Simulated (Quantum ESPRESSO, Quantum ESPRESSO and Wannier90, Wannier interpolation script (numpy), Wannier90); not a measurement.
# 2H PtSe2 monolayer: intrinsic spin Hall effect

Wanted: a Wannier model of 2H PtSe2 monolayer with spin–orbit coupling and its spin Hall conductivity.

Calculated with Quantum ESPRESSO and Wannier90; PBE, plane waves, spinors with spin–orbit coupling; Wannier interpolation.

This is a report of a sequence of runs, with most program output left out.

## Step 1: Set-up

The cell holds 3 atoms: 1 Pt and 2 Se. Cell: a = 3.261 Å, b = 3.261 Å, c = 16.320 Å, α = 90.0°, β = 90.0°, γ = 120.0°. own sheet built from covalent radii, 13 A of vacuum; start for a relaxation. Vacuum lies along c.

 

## Step 2: Coarse relaxation

The built sheet is only a guess, so atoms and in-plane cell are relaxed first, cheaply: no spin–orbit coupling and a coarse mesh. The height of the cell is held.

File relax.in:

```
&control
  calculation = 'vc-relax', prefix = 'w', outdir = './tmp', pseudo_dir = './pseudo', forc_conv_thr = 2e-03, etot_conv_thr = 1e-5, nstep = 45
/
&system
  ibrav = 0, nat = 3, ntyp = 2
  ecutwfc = 77
  occupations = 'smearing', smearing = 'fd', degauss = 0.003675
/
&electrons
  conv_thr = 1e-09, mixing_beta = 0.4, electron_maxstep = 100
/
&ions
/
&cell
  cell_dofree = '2Dxy', press_conv_thr = 2.0
/
CELL_PARAMETERS angstrom
 3.2614400000 0.0000000000 0.0000000000
 -1.6307200000 2.8244900000 0.0000000000
 0.0000000000 0.0000000000 16.3200000000
ATOMIC_SPECIES
 Pt 1.0 Pt.upf
 Se 1.0 Se.upf
ATOMIC_POSITIONS crystal
 Pt 0.0000000000 0.0000000000 0.5000000000
 Se 0.3333333300 0.6666666700 0.6015829700
 Se 0.3333333300 0.6666666700 0.3984170300
K_POINTS automatic
 6 6 1 0 0 0
```

Run with:

```bash
> OMP_NUM_THREADS=1 mpirun -n 4 pw.x -nk 4 -in relax.in > relax.out
```

The job ended after 1.9 min (4 MPI ranks of Arm Neoverse V2, shared host; 7.7 min of CPU time).

Over 10 geometries the lattice constant goes from 3.261 to 3.432 Å and the thickness between the outer atoms from 3.32 to 3.20 Å; the total force ends at 0.0031 eV/Å.

## Step 3: Relaxation

A finer mesh and a tighter force limit finish the relaxation; a new start also renews the basis for the changed cell.

File relax.in:

```
&control
  calculation = 'vc-relax', prefix = 'w', outdir = './tmp', pseudo_dir = './pseudo', forc_conv_thr = 4e-04, etot_conv_thr = 1e-5, nstep = 45
/
&system
  ibrav = 0, nat = 3, ntyp = 2
  ecutwfc = 77
  occupations = 'smearing', smearing = 'fd', degauss = 0.003675
/
&electrons
  conv_thr = 1e-09, mixing_beta = 0.4, electron_maxstep = 100
/
&ions
/
&cell
  cell_dofree = '2Dxy', press_conv_thr = 0.5
/
CELL_PARAMETERS angstrom
 3.4324116882 0.0000000000 0.0000000000
 -1.7162058441 2.9725557182 0.0000000000
 0.0000000000 0.0000000000 16.3200000000
ATOMIC_SPECIES
 Pt 1.0 Pt.upf
 Se 1.0 Se.upf
ATOMIC_POSITIONS crystal
 Pt 0.0000000000 -0.0000000000 0.5000000000
 Se 0.3333333333 0.6666666667 0.5979873276
 Se 0.3333333333 0.6666666667 0.4020126724
K_POINTS automatic
 8 8 1 0 0 0
```

It took 3 min on 4 MPI ranks.

Over 10 geometries the lattice constant goes from 3.432 to 3.545 Å and the thickness between the outer atoms from 3.20 to 3.05 Å; the total force ends at 0.001 eV/Å.

## Step 4: SCF on spinors

A spin Hall current needs spin–orbit coupling here, so the states are spinors from the start. The run fixes the density and the energy scale for the windows of the Wannier step.

File scf.in:

```
&control
  calculation = 'scf', prefix = 'w', outdir = './tmp', pseudo_dir = './pseudo'
/
&system
  ibrav = 0, nat = 3, ntyp = 2
  ecutwfc = 73
  occupations = 'smearing', smearing = 'fd', degauss = 0.003675
  nbnd = 59
  noncolin = .true., lspinorb = .true.
/
&electrons
  conv_thr = 1e-09, mixing_beta = 0.7, mixing_mode = 'TF', electron_maxstep = 100
/
CELL_PARAMETERS angstrom
 3.54544095 0.00000000 0.00000000
 -1.77272047 3.07044193 0.00000000
 0.00000000 0.00000000 16.32000000
ATOMIC_SPECIES
 Pt 1.0 Pt.upf
 Se 1.0 Se.upf
ATOMIC_POSITIONS crystal
 Pt -0.00000000 -0.00000000 0.50000000
 Se 0.33333333 0.66666667 0.59342497
 Se 0.33333333 0.66666667 0.40657503
K_POINTS automatic
 7 7 1 0 0 0
```

Run with:

```bash
> OMP_NUM_THREADS=1 mpirun -n 4 pw.x -nk 4 -in scf.in > scf.out
```

Run time: 96 s. Hardware: 4 MPI ranks.

Numbers from this step:

| Quantity | Value |
| --- | --- |
| Fermi energy | 1.654 eV |

The run, held to time reversal, converged; its Fermi energy lies at 1.65 eV on this program's zero.

## Step 5: Reference path

A path that lies mostly off the mesh serves as the test of the interpolation.

File bands.in:

```
&control
  calculation = 'bands', prefix = 'w', outdir = './tmp', pseudo_dir = './pseudo', verbosity = 'low'
/
&system
  ibrav = 0, nat = 3, ntyp = 2
  ecutwfc = 73
  occupations = 'smearing', smearing = 'fd', degauss = 0.003675
  nbnd = 59
  noncolin = .true., lspinorb = .true.
/
&electrons
  conv_thr = 1e-09, mixing_beta = 0.7, mixing_mode = 'TF', electron_maxstep = 100, diago_full_acc = .true.
/
CELL_PARAMETERS angstrom
 3.54544095 0.00000000 0.00000000
 -1.77272047 3.07044193 0.00000000
 0.00000000 0.00000000 16.32000000
ATOMIC_SPECIES
 Pt 1.0 Pt.upf
 Se 1.0 Se.upf
ATOMIC_POSITIONS crystal
 Pt -0.00000000 -0.00000000 0.50000000
 Se 0.33333333 0.66666667 0.59342497
 Se 0.33333333 0.66666667 0.40657503
K_POINTS crystal_b
4
 0.00000000 0.00000000 0.00000000 10
 0.50000000 -0.00000000 0.00000000 10
 0.33333333 0.33333333 0.00000000 10
 0.00000000 0.00000000 0.00000000 10
```

Run with:

```bash
> OMP_NUM_THREADS=1 mpirun -n 4 pw.x -nk 4 -in bands.in > bands.out
```

Run time: 3.4 min. Hardware: 4 MPI ranks.

## Step 6: States on the Wannier mesh

This interface needs every point of a uniform mesh, without symmetry, and many empty states for the outer window.

File nscf.in:

```
&control
  calculation = 'nscf', prefix = 'w', outdir = './tmp', pseudo_dir = './pseudo', verbosity = 'low'
/
&system
  ibrav = 0, nat = 3, ntyp = 2
  ecutwfc = 73
  occupations = 'smearing', smearing = 'fd', degauss = 0.003675
  nbnd = 122
  noncolin = .true., lspinorb = .true.
  nosym = .true., noinv = .true.
/
&electrons
  conv_thr = 1e-09, mixing_beta = 0.7, mixing_mode = 'TF', electron_maxstep = 100, diago_full_acc = .true.
/
CELL_PARAMETERS angstrom
 3.54544095 0.00000000 0.00000000
 -1.77272047 3.07044193 0.00000000
 0.00000000 0.00000000 16.32000000
ATOMIC_SPECIES
 Pt 1.0 Pt.upf
 Se 1.0 Se.upf
ATOMIC_POSITIONS crystal
 Pt -0.00000000 -0.00000000 0.50000000
 Se 0.33333333 0.66666667 0.59342497
 Se 0.33333333 0.66666667 0.40657503
K_POINTS crystal
25
 0.0000000000 0.0000000000 0.0000000000 0.04000000
 0.0000000000 0.2000000000 0.0000000000 0.04000000
 0.0000000000 0.4000000000 0.0000000000 0.04000000
 ... (the rest of the uniform mesh)
```

Run with:

```bash
> OMP_NUM_THREADS=1 mpirun -n 4 pw.x -nk 4 -in nscf.in > nscf.out
```

Wall time 8.9 min (4 MPI ranks).

## Step 7: Overlaps, projections and spin matrices

Overlaps between neighbouring points give spreads and the position operator; the spin matrices serve the spin current.

File pw2wan.in:

```
&inputpp
  outdir = './tmp', prefix = 'w', seedname = 'w'
  write_mmn = .true., write_amn = .true., write_spn = .true., spn_formatted = .true.
/
```

Run with:

```bash
> OMP_NUM_THREADS=1 mpirun -n 4 pw2wannier90.x -in pw2wan.in > pw2wannier90.out
```

The job ended after 46 s (4 MPI ranks).

## Step 8: Wannier90

The subspace is chosen for smoothness across the zone with the frozen states kept; with no localisation steps the functions are the projections of the trial orbitals on that subspace.

File w.win:

```
num_wann = 28
num_bands = 94
exclude_bands = 1-28
dis_win_max = 21.16
dis_froz_max = 4.38
dis_num_iter = 40
dis_conv_tol = 1e-7
dis_mix_ratio = 0.8
num_iter = 0
conv_tol = 1e-6
conv_window = 4
num_print_cycles = 50
guiding_centres = true
spinors = true
spn_formatted = true
write_u_matrices = true
begin projections
f=-0.000000,-0.000000,0.500000:s;d
f=0.333333,0.666667,0.593425:s;p
f=0.333333,0.666667,0.406575:s;p
end projections
begin unit_cell_cart
ang
 3.54544095 0.00000000 0.00000000
 -1.77272047 3.07044193 0.00000000
 0.00000000 0.00000000 16.32000000
end unit_cell_cart
begin atoms_frac
Pt -0.00000000 -0.00000000 0.50000000
Se 0.33333333 0.66666667 0.59342497
Se 0.33333333 0.66666667 0.40657503
end atoms_frac
mp_grid = 5 5 1
begin kpoints
 0.0000000000 0.0000000000 0.0000000000
 0.0000000000 0.2000000000 0.0000000000
 0.0000000000 0.4000000000 0.0000000000
 ... (the rest of the uniform mesh)
end kpoints
```

Run with:

```bash
> OMP_NUM_THREADS=1 mpirun -n 4 wannier90.x w > wannier90.out
```

Wannier90's subspace iteration was stopped at its cap, which is common practice; the check of the interpolation is the first test of the model.

This step gave:

```yaml
gauge_invariant_spread: 31.49 Å²
diagonal_spread: 0.02895 Å²
off_diagonal_spread: 10.24 Å²
total_spread: 41.76 Å²
```

## Step 9: Check of the interpolation

Before any sum the model is held against the path.

File w.win:

```
(the same file with)
geninterp = true
```

Run with:

```bash
> OMP_NUM_THREADS=1 postw90.x w > geninterp.out
```

Wannier model against the run's bands. Electronic bands along the path, in eV, zero at the Fermi level; # counts the bands kept:

| point | #13 | #14 | #15 | #16 | #17 | #18 | #19 | #20 |
| --- | --- | --- | --- | --- | --- | --- | --- | --- |
| Γ | 0.44 | 0.44 | 0.72 | 0.72 | 0.86 | 0.86 | 0.99 | 0.99 |
| halfway | -0.83 | -0.83 | -0.28 | -0.28 | -0.05 | -0.05 | 1.09 | 1.09 |
| M | -1.97 | -1.97 | -1.44 | -1.44 | 0.96 | 0.96 | 1.33 | 1.33 |
| halfway | -2.59 | -2.29 | -1.29 | -0.70 | 0.60 | 0.60 | 1.14 | 1.16 |
| K | -2.76 | -2.69 | -1.14 | -0.41 | 0.16 | 0.37 | 1.05 | 1.26 |
| halfway | -1.11 | -1.06 | -0.76 | -0.56 | -0.32 | -0.11 | 1.05 | 1.21 |
| Γ | 0.44 | 0.44 | 0.72 | 0.72 | 0.86 | 0.86 | 0.99 | 0.99 |

The same for DFT:

| point | #13 | #14 | #15 | #16 | #17 | #18 | #19 | #20 |
| --- | --- | --- | --- | --- | --- | --- | --- | --- |
| Γ | 0.44 | 0.44 | 0.72 | 0.72 | 0.86 | 0.86 | 0.99 | 0.99 |
| M | -1.99 | -1.99 | -1.47 | -1.47 | 0.98 | 0.98 | 1.36 | 1.36 |
| K | -2.75 | -2.68 | -1.08 | -0.34 | 0.20 | 0.41 | 1.04 | 1.25 |
| Γ | 0.44 | 0.44 | 0.72 | 0.72 | 0.86 | 0.86 | 0.99 | 0.99 |

This step gave:

```
miss along the path near the Fermi energy, r.m.s.  : 0.0203 eV
miss along the path near the Fermi energy, largest : 0.0671 eV
```

## Step 10: Berry-phase sums

Now the model is summed over the zone. Several meshes show the convergence; the finer ones use the symmetry of the state to skip equivalent points.

A script takes Wannier90's subspace and gauge as they are, with no iterations of its own, and reads the exact spin matrices. Pairs of states closer than 0.02 eV are damped in the spin and orbital sums (the key broadening serves the optics alone). Meshes are rounded to multiples of the Wannier mesh, and the results are averaged over the point group, which imposes its zeros and equalities. The cell holds 16.3 Å along the normal, vacuum included. Logs give S/cm of that cell; tables and results give the sheet's conductance, and components with a current or field along the normal have no meaning.

File berry.in:

```
seed = w
model = wannier90
reduce_mesh = true
fermi_energy = 1.65375
temperature = 100
threads = 4
electrons = 22
meshes = 55 55 1  115 115 1  170 170 1
outer_window = -13.71 21.16
frozen_window = -13.71 4.38
broadening = 0.2
plane = -0.5 -0.5 -0.0  1 0 0  0 1 0
plane_points = 61
node_window = 0.2
node_mesh = 14
filled_bands = 22
```

Run with:

```bash
> python berry.py berry.in
```

It took 6.3 s on 4 threads; peak memory 0.19 GiB; 14 s of CPU time.

Counting electrons on the dense mesh moves the Fermi energy by -24 meV from the typed one; the mesh and smearing of the self-consistent run and the miss of the model all enter. All sums of the script use the moved value.

The model follows the run's bands within 1.5 eV of the Fermi energy to 20 meV r.m.s. and 67 meV at worst, inside the 50 and 400 meV that were set as limits.

On the meshes from coarse to fine the spin Hall component z:xy at 100 K reads 0.292, 0.290 and 0.287 (hbar/e) e²/h. The last step changes it by about 1 %, so at the Fermi energy the sum has settled for this model.

Table of hybrid Wannier centre by k along the second vector; 7 of 22 lines; values in fraction of the first vector:

| k along the second vector | 1 | 2 | 3 | 4 | 5 | 6 | 7 |
| --- | --- | --- | --- | --- | --- | --- | --- |
| 0.000 | 0 | 0 | 0.055 | 0.055 | 0.102 | 0.102 | 0.228 |
| 0.050 | 0 | 0.016 | 0.043 | 0.048 | 0.093 | 0.102 | 0.198 |
| 0.100 | 0 | 0.027 | 0.042 | 0.074 | 0.095 | 0.154 | 0.161 |
| 0.150 | 0.003 | 0.011 | 0.056 | 0.099 | 0.115 | 0.154 | 0.173 |
| 0.200 | 0.003 | 0.019 | 0.063 | 0.09 | 0.122 | 0.163 | 0.179 |
| 0.250 | 0.001 | 0.016 | 0.077 | 0.097 | 0.105 | 0.188 | 0.19 |
| 0.300 | 0 | 0.004 | 0.008 | 0.099 | 0.1 | 0.204 | 0.205 |
| 0.350 | 0 | 0.006 | 0.007 | 0.097 | 0.098 | 0.219 | 0.221 |
| 0.400 | 0 | 0.007 | 0.007 | 0.096 | 0.096 | 0.228 | 0.229 |
| 0.450 | 0.007 | 0.008 | 0.095 | 0.096 | 0.233 | 0.233 | 0.255 |
| 0.500 | 0.008 | 0.008 | 0.095 | 0.095 | 0.234 | 0.234 | 0.256 |
| 0.550 | 0.007 | 0.008 | 0.095 | 0.096 | 0.233 | 0.233 | 0.255 |
| 0.600 | 0 | 0.007 | 0.007 | 0.096 | 0.096 | 0.228 | 0.229 |
| 0.650 | 0 | 0.006 | 0.007 | 0.097 | 0.098 | 0.219 | 0.221 |
| 0.700 | 0 | 0.004 | 0.008 | 0.099 | 0.1 | 0.204 | 0.205 |
| 0.750 | 0.001 | 0.016 | 0.077 | 0.097 | 0.105 | 0.188 | 0.19 |
| 0.800 | 0.003 | 0.019 | 0.063 | 0.09 | 0.122 | 0.163 | 0.179 |
| 0.850 | 0 | 0.01 | 0.045 | 0.09 | 0.101 | 0.152 | 0.171 |
| 0.900 | 0.001 | 0.029 | 0.046 | 0.088 | 0.099 | 0.159 | 0.18 |
| 0.950 | 0 | 0.016 | 0.043 | 0.048 | 0.093 | 0.102 | 0.198 |
| 1.000 | 0 | 0 | 0.055 | 0.055 | 0.102 | 0.102 | 0.228 |

The lowest 22 bands of the model come within 1.2 meV of the next, too close against the model's miss for its index to be trusted.

T = 100 K, mesh [170, 170, 1]. Spin Hall conductivity, z:xy against shift of the Fermi energy, zero at the neutral filling:

shift of the Fermi energy (eV), spin Hall conductivity, z:xy ((hbar/e) e²/h) and a bar from the least value:
```
    -1.50       1.04 ######################
    -1.35       0.62 #############
    -1.20       0.48 ##########
    -1.05       0.45 ##########
    -0.95       0.46 ##########
    -0.80       0.57 ############
    -0.65       0.63 #############
    -0.50       0.40 #########
    -0.35       0.95 ####################
    -0.20       0.29 #######
    -0.05       0.15 ####
     0.00       0.29 #######
     0.05       0.39 #########
     0.20       0.57 ############
     0.35       0.80 #################
     0.50       1.31 ###########################
     0.65       1.23 ##########################
     0.80       1.45 ##############################
     0.95       1.17 ########################
     1.05       0.30 #######
     1.20       0.55 ############
     1.35       0.03 #
     1.50      -0.04
```

Sign(Ω) log10(1 + |Ω|/Å²), Ω along z of the filled states over k along [1.0, 0.0, 0.0] and k along [0.0, 1.0, 0.0].

Values, 12 rows by 16 columns, each cell a mean:
```
-0.04  0.16  0.25  0.28  0.29  0.26  0.23  0.11 -0.12 -0.27 -0.30 -0.30 -0.30 -0.29 -0.28 -0.19
-0.24 -0.08  0.04 -0.09  0.00 -0.11 -0.05  0.02 -0.09 -0.24 -0.29 -0.23 -0.17 -0.18 -0.25 -0.29
-0.30 -0.08  0.13 -0.05  0.04 -0.54 -0.31  0.09  0.10  0.02 -0.21 -0.31 -0.22 -0.16 -0.21 -0.32
-0.32 -0.16  0.19  0.07  0.05 -0.41 -0.67 -0.24 -0.19  0.20  0.16 -0.22 -0.31 -0.26 -0.25 -0.31
-0.27 -0.07  0.22  0.53  0.64  0.49 -0.47 -0.40  0.55  0.69  0.51  0.16 -0.05 -0.26 -0.28 -0.29
-0.15 -0.09  0.08 -0.08  0.24  0.63  0.17 -0.02  0.13  0.60  0.42 -0.24  0.13 -0.07 -0.14 -0.16
 0.16  0.14  0.07 -0.13  0.24 -0.42 -0.60 -0.13  0.02 -0.17 -0.63 -0.24  0.08 -0.08  0.09  0.15
 0.29  0.28  0.26  0.05 -0.16 -0.51 -0.69 -0.55  0.40  0.47 -0.49 -0.64 -0.53 -0.22  0.07  0.27
 0.31  0.25  0.26  0.31  0.22 -0.16 -0.20  0.19  0.24  0.67  0.41 -0.05 -0.07 -0.19  0.16  0.32
 0.32  0.21  0.16  0.22  0.31  0.21 -0.02 -0.10 -0.09  0.31  0.54 -0.04  0.05 -0.13  0.08  0.30
 0.29  0.25  0.18  0.17  0.23  0.29  0.24  0.09 -0.02  0.05  0.11  0.00  0.09 -0.04  0.08  0.24
 0.19  0.28  0.29  0.30  0.30  0.30  0.27  0.12 -0.11 -0.23 -0.26 -0.29 -0.28 -0.25 -0.16  0.04
```
Columns: k along [1.0, 0.0, 0.0] from -0.5 to 0.5; rows upwards: k along [0.0, 1.0, 0.0] from -0.5 to 0.5.

## Step 11: By hand

The log gives 68.1 (ħ/e) × S/cm for a cell 16.32 Å high. A sheet's conductance is that value times the height: 68.1 S/cm × 16.32×10⁻⁸ cm = 1.111×10⁻⁵ S. One quantum is e²/h = 3.874×10⁻⁵ S, so the sheet carries 0.287 (ħ/e) × e²/h, whatever the vacuum.

## Step 12: Outcome

```json
{"spin Hall conductivity z:xy (spin:current,field) at 100 K": "0.287 (hbar/e) e²/h", "Wannier functions": "28, miss along the path 20 meV r.m.s. near the Fermi energy"}
```

**Reading.** The spin Hall conductivity z:xy is 0.287 (hbar/e) e²/h. Within ±1.0 eV this spin Hall component is largest in size, about 1.5, with the Fermi energy shifted by 0.85 eV; away from zero shift the mesh wasn't checked. The curvature on the map reaches about 26 Å². Only the intrinsic part is computed; wherever there are carriers, scattering adds side-jump and skew parts of either sign.

[Logs and program files are shortened in this print: banners, set-up blocks, solver, clock and traceback lines can be left out without a mark of their own.]

[Logs are printed without paths, hosts, clocks, repeated set-up lines and the standing remarks that a program may print on its own settings, such as how far it seeks lower states.]

[Hosts, paths, dates, database ids (printed as entryN), source tags and the programs' standing remarks are cut or masked in the printed files.]

[Where a cell is said to come from a database of computed structures, the database is the Materials Project.]

[Lattice constants of own cells that a recipe calls measured were typed without a cited source.]

[This study's Quantum ESPRESSO runs used version 7.5.]
